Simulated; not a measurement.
# Pt(100) / 5 layers LiH / Pt(100) under bias, part 2 of 2

Wanted: I(V), the biased transmission and the potential profile of Pt(100) / 5 layers LiH / Pt(100).

unnamed code; plane-wave DFT, PBE+D3(BJ), PAW files; relaxation of a short slab with its lowest layers held; PAW set soft_1 (the session's first sound run).

So far. Step 2 (Relaxation of a short slab): The largest force component on a free atom ends at 0.030 eV/Å, under the tolerance of 0.03, after 8 steps.

### Step 3. The bias sweep

Bulk layers are now laid under and over the relaxed middle, so that the leads repeat exactly. The density is solved on a 7×7 mesh with one point along the slab's normal, since vacuum closes the cell; the transmission takes a finer 20×20 mesh, because tunnelling weighs small parts of the zone. The current is taken at 300 K, and the energy step of 0.036 eV resolves that Fermi function; the density is filled with the wider smearing of 0.1 eV, which the coarser mesh needs. The outer part of each lead acts as a reservoir.

This step: plane-wave DFT, PBE, PAW files; density and current solved under bias between two reservoirs (Landauer), middle relaxed in a short slab, bulk layers laid on; PAW set soft_1.

System of this step: Pt(100) / 5 layers LiH / Pt(100). The cell holds 35 atoms: 25 Pt, 5 H and 5 Li. Cell: a = 2.773 Å, b = 2.773 Å, c = 70.439 Å, α = 90.0°, β = 90.0°, γ = 90.0°. It derives from LiH and Pt. Regions: left lead, 13 atoms (13 Pt); barrier, 10 atoms (5 H and 5 Li); right lead, 12 atoms (12 Pt). Vacuum lies along c.

input.yaml reads:

```yaml
crystal:
  lattice:
    - [2.7731313745, 0.0, 0.0]
    - [0.0, 2.7731313745, 0.0]
    - [0.0, 0.0, 70.4386146605]
  atoms:
    - { symbol: Pt, position: [0.0, 0.0, 0.0993773094] }
    - { symbol: Pt, position: [0.5, 0.5, 0.1272157331] }
    - { symbol: Pt, position: [0.0, 0.0, 0.1550541568] }
    - { symbol: Pt, position: [0.5, 0.5, 0.1828925805] }
    - { symbol: Pt, position: [0.0, 0.0, 0.2107310042] }
    - { symbol: Pt, position: [0.5, 0.5, 0.2385694279] }
    - { symbol: Pt, position: [0.0, 0.0, 0.2664078516] }
    - { symbol: Pt, position: [0.5, 0.5, 0.2942462753] }
    - { symbol: Pt, position: [0.0, 0.0, 0.322084699] }
    - { symbol: Pt, position: [0.5, 0.5, 0.3499231227] }
    - { symbol: Pt, position: [0.0, 0.0, 0.3777615464] }
    - { symbol: Pt, position: [0.5, 0.5, 0.4058607653] }
    - { symbol: Pt, position: [0.0, 0.0, 0.435001575] }
    - { symbol: H, position: [0.0, 0.0, 0.4589362393] }
    - { symbol: Li, position: [0.5, 0.5, 0.4583668905] }
    - { symbol: H, position: [0.5, 0.5, 0.4863247167] }
    - { symbol: Li, position: [0.0, 0.0, 0.4868654614] }
    - { symbol: H, position: [0.0, 0.0, 0.5140843558] }
    - { symbol: Li, position: [0.5, 0.5, 0.5140895107] }
    - { symbol: H, position: [0.5, 0.5, 0.5418096589] }
    - { symbol: Li, position: [0.0, 0.0, 0.541227209] }
    - { symbol: H, position: [0.0, 0.0, 0.5691439572] }
    - { symbol: Li, position: [0.5, 0.5, 0.5697056792] }
    - { symbol: Pt, position: [0.0, 0.0, 0.5930684768] }
    - { symbol: Pt, position: [0.5, 0.5, 0.6222384536] }
    - { symbol: Pt, position: [0.0, 0.0, 0.6500768773] }
    - { symbol: Pt, position: [0.5, 0.5, 0.677915301] }
    - { symbol: Pt, position: [0.0, 0.0, 0.7057537247] }
    - { symbol: Pt, position: [0.5, 0.5, 0.7335921484] }
    - { symbol: Pt, position: [0.0, 0.0, 0.7614305721] }
    - { symbol: Pt, position: [0.5, 0.5, 0.7892689958] }
    - { symbol: Pt, position: [0.0, 0.0, 0.8171074195] }
    - { symbol: Pt, position: [0.5, 0.5, 0.8449458432] }
    - { symbol: Pt, position: [0.0, 0.0, 0.8727842669] }
    - { symbol: Pt, position: [0.5, 0.5, 0.9006226906] }
kpoints:
  mp_grid: { grid: [7, 7, 1] }
hamiltonian:
  xc: pbe
  pseudopotentials: { kind: paw, paw: { folder: soft_1 } }
scf:
  occupations: { method: fermi_dirac, width: 0.1 }
  max_iter: 80
output:
  current_voltage:
    leads: [[4, 6], [29, 31]]
    bias: [0.25, 0.5, 1.0]
    kmesh: [20, 20]
    de: 0.036
    electrode_ends: [12, 23]
  write_potential: true
  write_density: true
  volumetric_format: npy
  elf: true
```

Launch:

```sh
$ dft run input.yaml --threads 4 --pin off --max-ram 15360MiB --backend cpu --events-out ev --progress --plain --runs-dir out
```

Numbers of over 12 decimals in the logs are rounded to 6 here.

The program printed:

```text
[...]
Crystal: 35 atoms, lattice volume = 541.691 Å³
Basis set: ecut = 420 eV, 10783 PW (Γ)
Bands: 282, of which v1, the nominal top of the filled ones, is band 235 counted from 1 (234 counted from 0)
Symmetry: 8 space group operations
[...]
k-points: 10 of 49
[...]
SCF iter   1: F=—  HF=-314247.140003 eV  |F-HF|=—  |Δ(HF+E_count)|=         —  Δρ=1.06e-1  dr2=3.74e3  ethr=3.10e-3  ⟨swp⟩=7.3  Hψ=11315  notcnv=0  defer=59
[...]
SCF iter  15: F=-314223.157645 eV  HF=-314223.157645 eV  |F-HF|=2.18e-8  |Δ(HF+E_count)|=   1.18e-8  Δρ=1.12e-6  dr2=2.51e-8  ethr=2.13e-11  ⟨swp⟩=13.9  Hψ=10833  notcnv=0
SCF 1 converged in 15 iterations: F = -314223.157645 eV  dr2 = 2.51e-8
[...]
bias +0 V, iteration  1: dr2 2.36e-1 eV, mean Fermi level 15.8370 eV
bias +0 V, iteration  2: dr2 6.54e-3 eV, mean Fermi level 15.8346 eV
bias +0 V, iteration  3: dr2 2.74e-3 eV, mean Fermi level 15.8377 eV
bias +0 V, iteration  4: dr2 2.19e-4 eV, mean Fermi level 15.8374 eV
bias +0 V, iteration  5: dr2 4.15e-5 eV, mean Fermi level 15.8381 eV
bias +0 V, iteration  6: dr2 6.98e-6 eV, mean Fermi level 15.8378 eV
bias +0 V, iteration  7: dr2 2.13e-6 eV, mean Fermi level 15.8379 eV
bias +0 V, iteration  8: dr2 2.92e-7 eV, mean Fermi level 15.8378 eV
bias +0 V, iteration  9: dr2 1.16e-7 eV, mean Fermi level 15.8379 eV
bias +0 V, iteration 10: dr2 1.29e-8 eV, mean Fermi level 15.8378 eV
bias +0.25 V, iteration  1: dr2 7.29e2 eV, mean Fermi level 15.8375 eV
bias +0.25 V, iteration  2: dr2 1.26e2 eV, mean Fermi level 15.8338 eV
bias +0.25 V, iteration  3: dr2 9.72e0 eV, mean Fermi level 15.8347 eV
bias +0.25 V, iteration  4: dr2 1.28e-1 eV, mean Fermi level 15.8345 eV
bias +0.25 V, iteration  5: dr2 1.39e-3 eV, mean Fermi level 15.8345 eV
bias +0.25 V, iteration  6: dr2 7.62e-5 eV, mean Fermi level 15.8342 eV
bias +0.25 V, iteration  7: dr2 4.34e-6 eV, mean Fermi level 15.8343 eV
bias +0.25 V, iteration  8: dr2 8.39e-7 eV, mean Fermi level 15.8343 eV
bias +0.25 V, iteration  9: dr2 3.08e-7 eV, mean Fermi level 15.8343 eV
bias +0.25 V, iteration 10: dr2 1.17e-8 eV, mean Fermi level 15.8343 eV
bias +0.5 V, iteration  1: dr2 7.08e-5 eV, mean Fermi level 15.8308 eV
bias +0.5 V, iteration  2: dr2 7.72e-6 eV, mean Fermi level 15.8300 eV
bias +0.5 V, iteration  3: dr2 8.66e-7 eV, mean Fermi level 15.8301 eV
bias +0.5 V, iteration  4: dr2 3.77e-7 eV, mean Fermi level 15.8300 eV
bias +0.5 V, iteration  5: dr2 5.05e-8 eV, mean Fermi level 15.8300 eV
bias +1 V, iteration  1: dr2 6.15e-3 eV, mean Fermi level 15.8222 eV
bias +1 V, iteration  2: dr2 1.04e-3 eV, mean Fermi level 15.8184 eV
bias +1 V, iteration  3: dr2 2.16e-4 eV, mean Fermi level 15.8187 eV
bias +1 V, iteration  4: dr2 5.41e-5 eV, mean Fermi level 15.8187 eV
bias +1 V, iteration  5: dr2 1.09e-5 eV, mean Fermi level 15.8187 eV
bias +1 V, iteration  6: dr2 1.18e-6 eV, mean Fermi level 15.8187 eV
bias +1 V, iteration  7: dr2 1.41e-7 eV, mean Fermi level 15.8187 eV
bias +1 V, iteration  8: dr2 1.65e-8 eV, mean Fermi level 15.8187 eV
transmission: 363 of 3630 steps passed
transmission: 729 of 3630 steps passed
[...]
transmission: 3630 of 3630 steps passed
WARN: The output density's exchange-correlation potential varies sharply where the density is thin. Do not read a vacuum level from v_tot or v_xc, or from such a field of the output density. On a cell that repeats whose density bears no net charge and no dipole along the vacuum's axis use v_es (v_loc + v_h of the components); under efield.dipole_correction with no amplitude use v_es + v_field, which holds any externa [...]
SCF converged after 15 iterations
Free energy (F): -314223.157645 eV
[...]
Internal energy: -314221.790754 eV  (E = F + TS)
E sigma→0 (E₀):  -314222.474199 eV
Entropy (-TS):   -1.366892 eV (-39.054 meV/atom)
Fermi energy:    15.831854 eV
[...]
--- Band table (eV; the first three rows and the last of 10) ---
  k-point 0: bands = [... 231 lower, 15.2352, 15.3099, 15.3732, 15.4925, 15.5121, 15.5356, 15.5939, 15.5939, ... 43 higher]
  k-point 1: bands = [... 231 lower, 15.0486, 15.0741, 15.1587, 15.2119, 15.2564, 15.3352, 15.3607, 15.4743, ... 43 higher]
  k-point 2: bands = [... 231 lower, 15.1889, 15.3039, 15.3061, 15.4421, 15.5462, 15.5603, 15.5924, 15.6538, ... 43 higher]
  k-point 9: bands = [... 231 lower, 16.1720, 16.1861, 16.4547, 16.4553, 16.6393, 16.7426, 16.7735, 17.5279, ... 43 higher]
--- Current–voltage curve ---
  leads      : [4, 6] from 7.00 to 26.61 and [29, 31] from 43.83 to 63.44 Å, reservoirs outside 19.48 and 50.96
  electrodes : end at 30.64 and 41.77 Å
  density    : 305 bands, filled at a thermal energy of 1.000e-1 eV; current at 300 K
  bias (V)   current (A)   every other point   every other energy   edges, levels   drop (V)   electrons moved   misfit (meV)   iterations
        +0      0.0000e0            0.0000e0             0.0000e0        0.0000e0     +0.000            0.00e0           42.2   10
     +0.25     8.7483e-7           9.0519e-7            8.7253e-7       1.1751e-9     +0.247           1.67e-3           42.1   10
      +0.5     1.7821e-6           1.8107e-6            1.7817e-6       3.8829e-9     +0.495           3.35e-3           42.0   5
        +1     3.6779e-6           3.6696e-6            3.6785e-6       1.3540e-9     +0.989           6.81e-3           41.5   8
  At 0 V the conductance is 3.4738e-6 S, 4.5171e13 S/m².
```

The job ended after 31 min (4 threads of Arm Neoverse V1, shared host; peak memory 4.2 GiB; 86 min of CPU time).

The column dr2 measures how far the density is from self-consistency, as an energy; F and HF (Harris–Foulkes) agree once it is small.

Numbers from this step:

```
free energy                               : -314223.1576 eV
energy at zero smearing                   : -314222.4742 eV
Fermi energy                              : 15.83 eV
conductance at 0 V                        : 4.52e13 S/m²
conductance at 0 V per cell               : 0.04483 G₀
current at 0.25 V                         : 8.75e-7 A
voltage drop at 0.25 V                    : 0.2475 V
current at 0.5 V                          : 1.78e-6 A
voltage drop at 0.5 V                     : 0.4947 V
current at 1 V                            : 3.68e-6 A
voltage drop at 1 V                       : 0.9888 V
cell area                                 : 7.690 Å²
I/V at the lowest positive bias, per cell : 0.04516 G₀
```

Cell area 7.690 Å². Current through one cell, I against bias:

| bias (V) | current through one cell, I (μA) |
| --- | --- |
| 0.000 | 0 |
| 0.250 | 0.875 |
| 0.500 | 1.78 |
| 1.000 | 3.68 |

Curves for up to five of the biases; the window between the two Fermi levels is ±V/2. Transmission per spin, zone mean against energy, zero at the mean Fermi level; read off at these points:

| energy (eV) | 0 V | 0.25 V | 0.5 V | 1 V |
| --- | --- | --- | --- | --- |
| -0.792 | - | - | - | 0.0134 |
| -0.720 | - | - | - | 0.0148 |
| -0.648 | - | - | - | 0.0167 |
| -0.612 | - | - | - | 0.0163 |
| -0.540 | - | - | 0.0192 | 0.0159 |
| -0.468 | - | - | 0.0212 | 0.0212 |
| -0.396 | - | 0.0231 | 0.0232 | 0.0230 |
| -0.360 | - | 0.0244 | 0.0230 | 0.0242 |
| -0.288 | 0.0271 | 0.0243 | 0.0269 | 0.0274 |
| -0.216 | 0.0315 | 0.0298 | 0.0305 | 0.0306 |
| -0.144 | 0.0340 | 0.0344 | 0.0335 | 0.0343 |
| -0.108 | 0.0365 | 0.0369 | 0.0341 | 0.0342 |
| -0.036 | 0.0412 | 0.0402 | 0.0417 | 0.0402 |
| 0.000 | 0.0447 | 0.0444 | 0.0447 | 0.0428 |
| 0.036 | 0.0481 | 0.0479 | 0.0483 | 0.0450 |
| 0.108 | 0.0554 | 0.0545 | 0.0541 | 0.0496 |
| 0.144 | 0.0593 | 0.0571 | 0.0579 | 0.0501 |
| 0.216 | 0.0679 | 0.0675 | 0.0647 | 0.0608 |
| 0.288 | 0.0772 | 0.0766 | 0.0745 | 0.0689 |
| 0.360 | - | 0.0861 | 0.0840 | 0.0759 |
| 0.396 | - | 0.0866 | 0.0889 | 0.0806 |
| 0.468 | - | - | 0.0990 | 0.0887 |
| 0.540 | - | - | 0.109 | 0.0993 |
| 0.612 | - | - | - | 0.108 |
| 0.648 | - | - | - | 0.114 |
| 0.720 | - | - | - | 0.124 |
| 0.792 | - | - | - | 0.133 |

Table of open channels of the leads at 0 V, zone mean by energy, zero at the Fermi level:

| energy (eV) | channels left | channels right |
| --- | --- | --- |
| -0.288 | 2.32 | 2.34 |
| -0.252 | 2.35 | 2.35 |
| -0.216 | 2.39 | 2.43 |
| -0.180 | 2.44 | 2.44 |
| -0.144 | 2.35 | 2.35 |
| -0.108 | 2.32 | 2.32 |
| -0.072 | 2.26 | 2.26 |
| -0.036 | 2.02 | 2.02 |
| 0.000 | 1.90 | 1.90 |
| 0.036 | 1.81 | 1.81 |
| 0.072 | 1.67 | 1.67 |
| 0.108 | 1.58 | 1.58 |
| 0.144 | 1.49 | 1.49 |
| 0.180 | 1.35 | 1.35 |
| 0.216 | 1.34 | 1.34 |
| 0.252 | 1.31 | 1.31 |
| 0.288 | 1.16 | 1.16 |

Table of Hartree potential energy less that at 0 V, planar mean by z:

| z (Å) | 0.25 V (eV) | 0.5 V (eV) | 1 V (eV) |
| --- | --- | --- | --- |
| 0.0 | -0.00463 | -0.00795 | -0.0169 |
| 2.5 | 0.0527 | 0.106 | 0.210 |
| 5.0 | 0.108 | 0.216 | 0.429 |
| 7.5 | 0.121 | 0.242 | 0.480 |
| 10.0 | 0.121 | 0.242 | 0.480 |
| 12.5 | 0.121 | 0.242 | 0.479 |
| 15.0 | 0.121 | 0.241 | 0.478 |
| 17.5 | 0.120 | 0.238 | 0.473 |
| 20.0 | 0.120 | 0.239 | 0.474 |
| 22.5 | 0.121 | 0.241 | 0.478 |
| 25.0 | 0.120 | 0.240 | 0.477 |
| 27.5 | 0.120 | 0.238 | 0.473 |
| 30.0 | 0.121 | 0.242 | 0.479 |
| 32.5 | 0.112 | 0.223 | 0.447 |
| 35.0 | 0.0432 | 0.0899 | 0.210 |
| 37.5 | -0.0478 | -0.0915 | -0.144 |
| 40.0 | -0.118 | -0.236 | -0.469 |
| 42.5 | -0.129 | -0.258 | -0.521 |
| 45.0 | -0.127 | -0.255 | -0.513 |
| 47.5 | -0.128 | -0.256 | -0.516 |
| 50.0 | -0.128 | -0.256 | -0.515 |
| 52.5 | -0.127 | -0.254 | -0.511 |
| 55.0 | -0.128 | -0.255 | -0.514 |
| 57.5 | -0.128 | -0.257 | -0.518 |
| 60.0 | -0.128 | -0.257 | -0.519 |
| 62.5 | -0.128 | -0.257 | -0.518 |
| 65.0 | -0.123 | -0.246 | -0.493 |
| 67.5 | -0.0721 | -0.142 | -0.284 |
| 70.0 | -0.0147 | -0.0279 | -0.0567 |

Valence density in the ca plane at fractional y = 0.000, with atoms of Pt and H and Li within 0.2 Å of it. It is the smooth field of the valence electrons, not physical close to the nuclei.

Ten steps, logarithmic in the rise over the least value, from '0' (0 e/Å³) to '9' (11 e/Å³), each cell a mean:
```
10377312443115861124446899732111368997421113
10023001222101320012234787532112247875321122
00000000110000000001123454322222234543222222
00000000000000000000012232222222222322222222
00000000000000000000112333222222223332222222
00001001121000100011224666422222235664322222
10256201332104650023435898632111258987321123
20488412454116971135546999742111369998421113
```
Columns run along c (16.0 Å, from fractional 0.47 to 0.69 of the cell), rows up along a (2.8 Å). Atoms in or near the plane, at fractional coordinates: Li at (0.49, 0.00), H at (0.51, 0.00), Li at (0.54, 0.00), H at (0.57, 0.00), Pt at (0.59, 0.00), Pt at (0.65, 0.00).

ELF in the ca plane at fractional y = 0.000, with atoms of Pt and H and Li within 0.2 Å of it. It is the smooth field of the valence electrons, not physical close to the nuclei.

Ten even steps from '0' (0.32 × 1e-1) to '9' (9.99 × 1e-1), each cell a mean:
```
42111135555421111245553499940483079999217711
32111123444221112234443378720010059997100001
22222222232222222222332234210000024653000000
22222222222222222222222211000110001110000100
22222222222222222222222222100000012331000000
22211222343221122223443357520000037886100000
42111124555321111245553489830241069999204401
52111135555421111245553499940695079999228821
```
Columns run along c (16.0 Å, from fractional 0.33 to 0.56 of the cell), rows up along a (2.8 Å). Atoms in or near the plane, at fractional coordinates: Pt at (0.38, 0.00), Pt at (0.44, 0.00), H at (0.46, 0.00), Li at (0.49, 0.00), H at (0.51, 0.00), Li at (0.54, 0.00).

Electrostatic potential energy in the ca plane at fractional y = 0.000, with atoms of Pt and H and Li within 0.2 Å of it. With pseudopotentials it is smooth inside the atoms' cores, unlike the true potential.

Values in eV, 5 rows by 16 columns, each cell a mean:
```
 18   4 -46  -3  18   6 -46  -8   6   8  -6  13   7   4  -2  11
 16  15  -3  13  16  15  -3  12  16  15  13  16  16  14  14  16
 15  17  13  16  15  17  13  16  17  16  16  16  16  16  16  17
 17  12 -21   8  17  13 -20   6  15  14   8  16  15  12  10  16
 18   1 -50  -8  18   3 -50 -14  -3   6 -14  11   0   0  -9   7
```
Columns run along c (16.0 Å, from fractional 0.35 to 0.57 of the cell; values clipped at the 3rd and 97th percentile), rows up along a (2.8 Å). Atoms in or near the plane, at fractional coordinates: Pt at (0.38, 0.00), Pt at (0.44, 0.00), H at (0.46, 0.00), Li at (0.49, 0.00), H at (0.51, 0.00), Li at (0.54, 0.00), H at (0.57, 0.00).

The biased cycles converged, and the potential of a lead differs from one period to the next by at most 42 meV, within some hundredths of an eV as wanted.

By hand: at 1 V the transmission averages 0.0471 per spin between −V/2 and V/2, so I ≈ G0 T V = 7.748×10⁻⁵ S × 0.0471 × 1 V = 3.6e-6 A, against 3.7e-6 A from the program's sum.

### Step 4. Differences of the sweep

This step: plane-wave DFT, PBE, PAW files; density and current solved under bias between two reservoirs (Landauer), differences of the sweep; PAW set soft_1.

Table of dI/dV by differences by bias:

| bias (V) | dI/dV by differences (G0 a cell) |
| --- | --- |
| 0.125 | 0.0452 |
| 0.375 | 0.0468 |
| 0.750 | 0.0489 |

### Step 5. Results

```yaml
conductance_at_0_v: 4.5e13 S/m²
current_density_at_0p25_v: 1.14e13 A/m²
current_density_at_0p5_v: 2.32e13 A/m²
current_density_at_1_v: 4.78e13 A/m²
voltage_drop_at_1_v: 0.989 V
```

**Reading.** The junction passes 4.8e13 A/m² at 1 V and has a conductance of 4.5e13 S/m² at 0 V. With 0.045 G0 per surface cell the junction is in the tunnelling regime. 98.9 % of the bias falls between the cuts in the two leads at 1 V, the rest at the reservoirs. I/V changes by a factor of 1.1 from 0.25 to 1 V: the curve is close to ohmic. On every other k-point the current differs by up to 3.5 % (at 0.25 V), a sign, though no proof, that the mesh serves. A semilocal functional makes the barrier's gap too small, which is expected to leave the current too high. Spin-orbit coupling is left out, which matters for Pt. The LiH is strained by -3.9 % in plane.

[Logs are printed without paths, hosts, clocks, repeated set-up lines and the standing remarks that a program may print on its own settings, such as how far it seeks lower states.]

[Hosts, paths, dates, database ids (printed as entryN), source tags and the programs' standing remarks are cut or masked in the printed files.]
